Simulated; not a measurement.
# I(V) of Rh(100) / 3 layers LiF / Rh(100), part 2 of 2

How much leaks through the barrier in Rh(100) / 3 layers LiF / Rh(100)?

unnamed code; plane-wave DFT, PBE+D3(BJ), PAW files; relaxation of a short slab with its lowest layers held; PAW set soft_1 (the session's first sound run).

So far. Step 2 (Relaxing the junction's middle): The largest force component on a free atom ends at 0.013 eV/Å, under the tolerance of 0.03, after 7 steps.

## Step 3: The bias sweep

Bulk layers are now laid under and over the relaxed middle, so that the leads repeat exactly. The density is solved on a 7×7 mesh with one point along the slab's normal, since vacuum closes the cell; the transmission takes a finer 20×20 mesh, because tunnelling weighs small parts of the zone. The current is taken at 300 K, and the energy step of 0.036 eV resolves that Fermi function; the density is filled with the wider smearing of 0.1 eV, which the coarser mesh needs. The outer part of each lead acts as a reservoir.

This step: plane-wave DFT, PBE, PAW files; density and current solved under bias between two reservoirs (Landauer), middle relaxed in a short slab, bulk layers laid on; PAW set soft_1.

System of this step: Rh(100) / 3 layers LiF / Rh(100). The cell holds 31 atoms: 25 Rh, 3 F and 3 Li. Its edges and angles: a = 2.689 Å, b = 2.689 Å, c = 67.034 Å, α = 90.0°, β = 90.0°, γ = 90.0°. It derives from LiF and Rh. Regions: left lead, 13 atoms (13 Rh); barrier, 6 atoms (3 F and 3 Li); right lead, 12 atoms (12 Rh). Vacuum lies along c.

The input, input.yaml:

```yaml
crystal:
  lattice:
    - [2.6891977995, 0.0, 0.0]
    - [0.0, 2.6891977995, 0.0]
    - [0.0, 0.0, 67.0342524014]
  atoms:
    - { symbol: Rh, position: [0.0, 0.0, 0.1044242272] }
    - { symbol: Rh, position: [0.5, 0.5, 0.1327910685] }
    - { symbol: Rh, position: [0.0, 0.0, 0.1611579098] }
    - { symbol: Rh, position: [0.5, 0.5, 0.1895247511] }
    - { symbol: Rh, position: [0.0, 0.0, 0.2178915924] }
    - { symbol: Rh, position: [0.5, 0.5, 0.2462584337] }
    - { symbol: Rh, position: [0.0, 0.0, 0.274625275] }
    - { symbol: Rh, position: [0.5, 0.5, 0.3029921163] }
    - { symbol: Rh, position: [0.0, 0.0, 0.3313589576] }
    - { symbol: Rh, position: [0.5, 0.5, 0.3597257989] }
    - { symbol: Rh, position: [0.0, 0.0, 0.3880926402] }
    - { symbol: Rh, position: [0.5, 0.5, 0.4164424951] }
    - { symbol: Rh, position: [0.0, 0.0, 0.444060699] }
    - { symbol: F, position: [0.0, 0.0, 0.4832646995] }
    - { symbol: Li, position: [0.5, 0.5, 0.4826847437] }
    - { symbol: F, position: [0.5, 0.5, 0.514285529] }
    - { symbol: Li, position: [0.0, 0.0, 0.5141802087] }
    - { symbol: F, position: [0.0, 0.0, 0.5452619403] }
    - { symbol: Li, position: [0.5, 0.5, 0.5456200802] }
    - { symbol: Rh, position: [0.0, 0.0, 0.5843279003] }
    - { symbol: Rh, position: [0.5, 0.5, 0.6119073598] }
    - { symbol: Rh, position: [0.0, 0.0, 0.6402742011] }
    - { symbol: Rh, position: [0.5, 0.5, 0.6686410424] }
    - { symbol: Rh, position: [0.0, 0.0, 0.6970078837] }
    - { symbol: Rh, position: [0.5, 0.5, 0.725374725] }
    - { symbol: Rh, position: [0.0, 0.0, 0.7537415663] }
    - { symbol: Rh, position: [0.5, 0.5, 0.7821084076] }
    - { symbol: Rh, position: [0.0, 0.0, 0.8104752489] }
    - { symbol: Rh, position: [0.5, 0.5, 0.8388420902] }
    - { symbol: Rh, position: [0.0, 0.0, 0.8672089315] }
    - { symbol: Rh, position: [0.5, 0.5, 0.8955757728] }
kpoints:
  mp_grid: { grid: [7, 7, 1] }
hamiltonian:
  xc: pbe
  pseudopotentials: { kind: paw, paw: { folder: soft_1 } }
scf:
  occupations: { method: fermi_dirac, width: 0.1 }
  max_iter: 80
output:
  current_voltage:
    leads: [[4, 6], [25, 27]]
    bias: [0.25, 0.5, 1.0]
    kmesh: [20, 20]
    de: 0.036
    electrode_ends: [12, 19]
  write_potential: true
  write_density: true
  volumetric_format: npy
  elf: true
```

The run is started by

```console
> dft run input.yaml --threads 4 --pin off --max-ram 15360MiB --backend cpu --events-out ev --progress --plain --runs-dir out
```

Numbers of over 12 decimals in the logs are rounded to 6 here.

Log:

```text
[...]
Crystal: 31 atoms, lattice volume = 484.777 Å³
Basis set: ecut = 420 eV, 9605 PW (Γ)
Bands: 273, of which v1, the nominal top of the filled ones, is band 228 counted from 1 (227 counted from 0)
Symmetry: 8 space group operations
[...]
k-points: 10 of 49
[...]
SCF iter   1: F=—  HF=-163132.983588 eV  |F-HF|=—  |Δ(HF+E_count)|=         —  Δρ=1.02e-1  dr2=1.87e2  ethr=3.10e-3  ⟨swp⟩=6.1  Hψ=9570  notcnv=0  defer=47
[...]
SCF iter  12: F=-163118.203178 eV  HF=-163118.203178 eV  |F-HF|=2.89e-8  |Δ(HF+E_count)|=   1.61e-7  Δρ=2.05e-6  dr2=6.43e-8  ethr=2.20e-11  ⟨swp⟩=12.7  Hψ=9630  notcnv=0
SCF 1 converged in 12 iterations: F = -163118.203178 eV  dr2 = 6.43e-8
[...]
bias +0 V, iteration  1: dr2 3.67e-2 eV, mean Fermi level 15.4508 eV
bias +0 V, iteration  2: dr2 5.00e-3 eV, mean Fermi level 15.4553 eV
bias +0 V, iteration  3: dr2 2.43e-4 eV, mean Fermi level 15.4524 eV
bias +0 V, iteration  4: dr2 8.79e-6 eV, mean Fermi level 15.4533 eV
bias +0 V, iteration  5: dr2 2.28e-6 eV, mean Fermi level 15.4539 eV
bias +0 V, iteration  6: dr2 2.00e-7 eV, mean Fermi level 15.4540 eV
bias +0 V, iteration  7: dr2 3.71e-8 eV, mean Fermi level 15.4541 eV
bias +0.25 V, iteration  1: dr2 3.98e2 eV, mean Fermi level 15.4454 eV
bias +0.25 V, iteration  2: dr2 4.58e1 eV, mean Fermi level 15.4519 eV
bias +0.25 V, iteration  3: dr2 7.08e-1 eV, mean Fermi level 15.4493 eV
bias +0.25 V, iteration  4: dr2 7.97e-3 eV, mean Fermi level 15.4503 eV
bias +0.25 V, iteration  5: dr2 8.34e-5 eV, mean Fermi level 15.4503 eV
bias +0.25 V, iteration  6: dr2 2.94e-5 eV, mean Fermi level 15.4503 eV
bias +0.25 V, iteration  7: dr2 8.17e-6 eV, mean Fermi level 15.4503 eV
bias +0.25 V, iteration  8: dr2 1.05e-6 eV, mean Fermi level 15.4503 eV
bias +0.25 V, iteration  9: dr2 5.09e-8 eV, mean Fermi level 15.4503 eV
bias +0.5 V, iteration  1: dr2 8.28e-6 eV, mean Fermi level 15.4466 eV
bias +0.5 V, iteration  2: dr2 1.03e-6 eV, mean Fermi level 15.4467 eV
bias +0.5 V, iteration  3: dr2 3.51e-7 eV, mean Fermi level 15.4467 eV
bias +0.5 V, iteration  4: dr2 4.53e-8 eV, mean Fermi level 15.4467 eV
bias +1 V, iteration  1: dr2 6.91e-5 eV, mean Fermi level 15.4393 eV
bias +1 V, iteration  2: dr2 2.32e-5 eV, mean Fermi level 15.4395 eV
bias +1 V, iteration  3: dr2 8.73e-6 eV, mean Fermi level 15.4395 eV
bias +1 V, iteration  4: dr2 7.63e-7 eV, mean Fermi level 15.4396 eV
bias +1 V, iteration  5: dr2 8.43e-8 eV, mean Fermi level 15.4396 eV
transmission: 350 of 3498 steps passed
transmission: 703 of 3498 steps passed
[...]
transmission: 3498 of 3498 steps passed
[...]
SCF converged after 12 iterations
Free energy (F): -163118.203178 eV
[...]
Internal energy: -163117.150507 eV  (E = F + TS)
E sigma→0 (E₀):  -163117.676842 eV
Entropy (-TS):   -1.052671 eV (-33.957 meV/atom)
Fermi energy:    15.449873 eV
[...]
--- Band table (eV; the first three rows and the last of 10) ---
  k-point 0: bands = [... 224 lower, 15.0961, 15.1252, 15.1252, 15.1917, 15.2873, 15.3994, 15.4218, 15.4555, ... 41 higher]
  k-point 1: bands = [... 224 lower, 14.7773, 14.7961, 14.8566, 14.9007, 14.9316, 14.9580, 15.0469, 15.0655, ... 41 higher]
  k-point 2: bands = [... 224 lower, 14.9686, 14.9867, 14.9968, 15.0274, 15.0701, 15.1030, 15.1043, 15.1665, ... 41 higher]
  k-point 9: bands = [... 224 lower, 16.1131, 16.1140, 16.1170, 16.1171, 16.1201, 16.1221, 16.1290, 16.1362, ... 41 higher]
--- Current–voltage curve ---
  leads      : [4, 6] from 7.00 to 27.92 and [25, 27] from 41.02 to 60.03 Å, reservoirs outside 20.31 and 47.93
  electrodes : end at 29.77 and 39.17 Å
  density    : 302 bands, filled at a thermal energy of 1.000e-1 eV; current at 300 K
  bias (V)   current (A)   every other point   every other energy   edges, levels   drop (V)   electrons moved   misfit (meV)   iterations
        +0      0.0000e0            0.0000e0             0.0000e0        0.0000e0     +0.000            0.00e0           21.9   7
     +0.25     7.9228e-9           8.6494e-9            7.9804e-9       1.2596e-9     +0.249           1.36e-3           22.1   9
      +0.5     1.3186e-8           1.2997e-8            1.3145e-8       4.0022e-8     +0.499           2.72e-3           22.3   4
        +1     1.6187e-8           1.5772e-8            1.6191e-8       3.5380e-9     +0.997           5.45e-3           22.8   5
  At 0 V the conductance is 4.4982e-8 S, 6.2201e11 S/m².
```

The job ended after 25 min (4 threads of Arm Neoverse V1, shared host; peak memory 3.8 GiB; 76 min of CPU time).

This run has no spin polarisation although its electron count is odd.

Numbers from this step:

* free energy: -163118.2032 eV
* energy at zero smearing: -163117.6768 eV
* Fermi energy: 15.45 eV
* conductance at 0 V: 6.22e11 S/m²
* conductance at 0 V per cell: 5.81e-4 G₀
* current at 0.25 V: 7.92e-9 A
* voltage drop at 0.25 V: 0.2492 V
* current at 0.5 V: 1.32e-8 A
* voltage drop at 0.5 V: 0.4985 V
* current at 1 V: 1.62e-8 A
* voltage drop at 1 V: 0.9973 V
* cell area: 7.232 Å²
* I/V at the lowest positive bias, per cell: 4.09e-4 G₀

Cell area 7.232 Å². The current through one cell, I by bias:

```csv
bias (V),"current through one cell, I (nA)"
0.000,0
0.250,7.92
0.500,13.2
1.000,16.2
```

Curves for up to five of the biases; the window between the two Fermi levels is ±V/2. Table of transmission per spin, zone mean by energy, zero at the mean Fermi level; read off at these points:

```csv
energy (eV),0 V,0.25 V,0.5 V,1 V
-0.792,-,-,-,2.0e-4
-0.684,-,-,-,1.4e-4
-0.576,-,-,-,1.6e-4
-0.468,-,-,2.6e-4,3.0e-4
-0.324,-,3.3e-4,2.2e-4,2.1e-4
-0.252,6.8e-4,3.7e-4,2.7e-4,2.4e-4
-0.216,5.5e-4,3.4e-4,2.8e-4,2.3e-4
-0.180,0.00115,3.2e-4,2.9e-4,1.9e-4
-0.108,4.0e-4,4.2e-4,3.4e-4,1.8e-4
0.000,4.9e-4,3.6e-4,3.8e-4,1.7e-4
0.072,6.2e-4,3.5e-4,3.9e-4,2.2e-4
0.108,5.1e-4,4.5e-4,3.5e-4,3.1e-4
0.180,6.7e-4,4.1e-4,3.9e-4,2.0e-4
0.216,4.1e-4,3.9e-4,2.9e-4,1.5e-4
0.324,-,3.3e-4,2.2e-4,2.0e-4
0.468,-,-,1.4e-4,1.5e-4
0.576,-,-,-,1.7e-4
0.684,-,-,-,1.5e-4
0.792,-,-,-,1.5e-4
```

Open channels of the leads at 0 V, zone mean against energy, zero at the Fermi level:

```csv
energy (eV),channels left,channels right
-0.288,2.13,2.13
-0.252,2.12,2.12
-0.216,2.1,2.1
-0.180,2.2,2.2
-0.144,2.15,2.15
-0.108,2.12,2.12
-0.072,2.16,2.14
-0.036,2.14,2.14
0.000,2.21,2.23
0.036,2.24,2.23
0.072,2.28,2.28
0.108,2.33,2.3
0.144,2.38,2.35
0.180,2.45,2.45
0.216,2.44,2.44
0.252,2.46,2.46
0.288,2.47,2.47
```

Hartree potential energy less that at 0 V, planar mean against z:

```csv
z (Å),0.25 V (eV),0.5 V (eV),1 V (eV)
0.0,-0.00274,-0.00581,-0.0132
2.5,0.0550,0.110,0.220
5.0,0.110,0.220,0.442
7.5,0.121,0.242,0.485
10.0,0.121,0.243,0.485
12.5,0.121,0.243,0.485
15.0,0.121,0.243,0.485
17.5,0.121,0.242,0.484
20.0,0.121,0.242,0.485
22.5,0.121,0.243,0.485
25.0,0.121,0.243,0.486
27.5,0.122,0.243,0.487
30.0,0.122,0.244,0.489
32.5,0.0704,0.141,0.281
35.0,-0.0208,-0.0416,-0.0834
37.5,-0.107,-0.214,-0.427
40.0,-0.129,-0.258,-0.516
42.5,-0.129,-0.257,-0.515
45.0,-0.129,-0.257,-0.514
47.5,-0.128,-0.256,-0.512
50.0,-0.128,-0.256,-0.512
52.5,-0.129,-0.257,-0.514
55.0,-0.129,-0.258,-0.515
57.5,-0.129,-0.259,-0.516
60.0,-0.129,-0.258,-0.516
62.5,-0.106,-0.213,-0.430
65.0,-0.0497,-0.100,-0.203
```

ELF in the ca plane at fractional y = 0.000, with atoms of Rh and F and Li within 0.2 Å of it. It is the smooth field of the valence electrons, not physical close to the nuclei.

Values in units of 1e-1, 5 rows by 16 columns, each cell a mean:
```
2.3 6.1 4.2 2.0 3.0 6.6 2.9 5.5 7.4 2.0 3.7 4.9 7.5 2.4 5.6 5.2
2.5 3.1 2.6 2.5 2.5 3.4 1.9 2.7 4.3 0.4 0.3 1.9 4.7 1.2 3.1 2.8
2.7 2.5 2.6 2.6 2.5 2.5 2.0 0.8 1.1 0.3 0.3 0.5 1.2 1.0 2.7 2.4
2.4 4.1 3.0 2.4 2.6 4.6 2.1 4.1 6.3 0.7 0.5 3.2 6.7 1.6 3.9 3.5
2.4 6.8 4.8 1.9 3.2 7.1 3.2 5.8 7.0 2.9 5.8 5.3 6.9 2.7 6.1 5.7
```
Columns run along c (16.0 Å, from fractional 0.36 to 0.60 of the cell), rows up along a (2.7 Å). Atoms in or near the plane, at fractional coordinates: Rh at (0.39, 0.00), Rh at (0.44, 0.00), F at (0.48, 0.00), Li at (0.51, 0.00), F at (0.55, 0.00), Rh at (0.58, 0.00).

Electrostatic potential energy in the ca plane at fractional y = 0.000, with atoms of Rh and F and Li within 0.2 Å of it. With pseudopotentials it is smooth inside the atoms' cores, unlike the true potential.

Values in eV, 5 rows by 16 columns, each cell a mean:
```
-38  15 -11   6  -2   6  -5   1   5 -48  -2  18  -9 -46   9  17
  1  17  16  17  15  16  16  17  15  -3  13  16  11  -3  15  16
 13  18  18  18  17  17  18  18  17  12  16  15  15  12  16  15
-14  17   9  15  10  14  11  13  12 -20   8  16   4 -19  14  16
-45  14 -19   2  -8   3 -11  -5   2 -54  -6  18 -14 -53   7  17
```
Columns run along c (16.0 Å, from fractional 0.45 to 0.68 of the cell; values clipped at the 3rd and 97th percentile), rows up along a (2.7 Å). Atoms in or near the plane, at fractional coordinates: F at (0.48, 0.00), Li at (0.51, 0.00), F at (0.55, 0.00), Rh at (0.58, 0.00), Rh at (0.64, 0.00).

Valence density in the ca plane at fractional y = 0.000, with atoms of Rh and F and Li within 0.2 Å of it. It is the smooth field of the valence electrons, not physical close to the nuclei.

Ten even steps from '0' (0 e/Å³) to '9' (14 e/Å³), each cell a mean:
```
85100026400013100155100026841000001586200000
32000001100000000011000002320000000232000000
00000000000000000000000000000000000000000000
00000000000000000000000000000000000000000000
00000000000000000000000000000000000000000000
21000000000000000000000001210000000121000000
63100014200001000033100014630000001364100000
96100049510035100178200037961000001697200000
```
Columns run along c (16.0 Å, from fractional 0.45 to 0.68 of the cell), rows up along a (2.7 Å). Atoms in or near the plane, at fractional coordinates: F at (0.48, 0.00), Li at (0.51, 0.00), F at (0.55, 0.00), Rh at (0.58, 0.00), Rh at (0.64, 0.00).

The biased cycles converged, and the potential of a lead differs from one period to the next by at most 23 meV, within some hundredths of an eV as wanted.

By hand: at 1 V the transmission averages 2.1e-4 per spin between −V/2 and V/2, so I ≈ G0 T V = 7.748×10⁻⁵ S × 2.1e-4 × 1 V = 1.6e-8 A, against 1.6e-8 A from the program's sum.

## Step 4: Differences of the sweep

This step: plane-wave DFT, PBE, PAW files; density and current solved under bias between two reservoirs (Landauer), differences of the sweep; PAW set soft_1.

Table of dI/dV by differences by bias:

```csv
bias (V),dI/dV by differences (G0 a cell)
0.125,4.1e-4
0.375,2.7e-4
0.750,7.7e-5
```

## Step 5: Outcome

```json
{"conductance at 0 V": "6.2e11 S/m²", "current density at 0.25 V": "1.10e11 A/m²", "current density at 0.5 V": "1.82e11 A/m²", "current density at 1 V": "2.24e11 A/m²", "voltage drop at 1 V": "0.997 V"}
```

The junction passes 2.2e11 A/m² at 1 V and has a conductance of 6.2e11 S/m² at 0 V. With 5.8e-4 G0 per surface cell the junction is in the tunnelling regime. 99.7 % of the bias falls between the cuts in the two leads at 1 V, the rest at the reservoirs. I/V changes by a factor of 0.51 from 0.25 to 1 V: the curve is sublinear. The conductance at 0 V is 1.4 times I/V at 0.25 V: the program adds narrow levels between its energy steps, which lift the value at 0 V over the thermal mean of the listed points, 4.6e-4, and weigh less under bias. The program's estimate of what unresolved edges and levels may hide is 3.0 times the current at worst; it passes a fifth at 0.5 and 1 V, so those currents, and ratios taken from them, are uncertain by as much. On every other k-point the current differs by up to 9.2 % (at 0.25 V), a sign, though no proof, that the mesh serves. A semilocal functional makes the barrier's gap too small, which is expected to leave the current too high. The LiF is strained by -5.5 % in plane.

[Logs are printed without paths, hosts, clocks, repeated set-up lines and the standing remarks that a program may print on its own settings, such as how far it seeks lower states.]

[Hosts, paths, dates, database ids (printed as entryN), source tags and the programs' standing remarks are cut or masked in the printed files.]
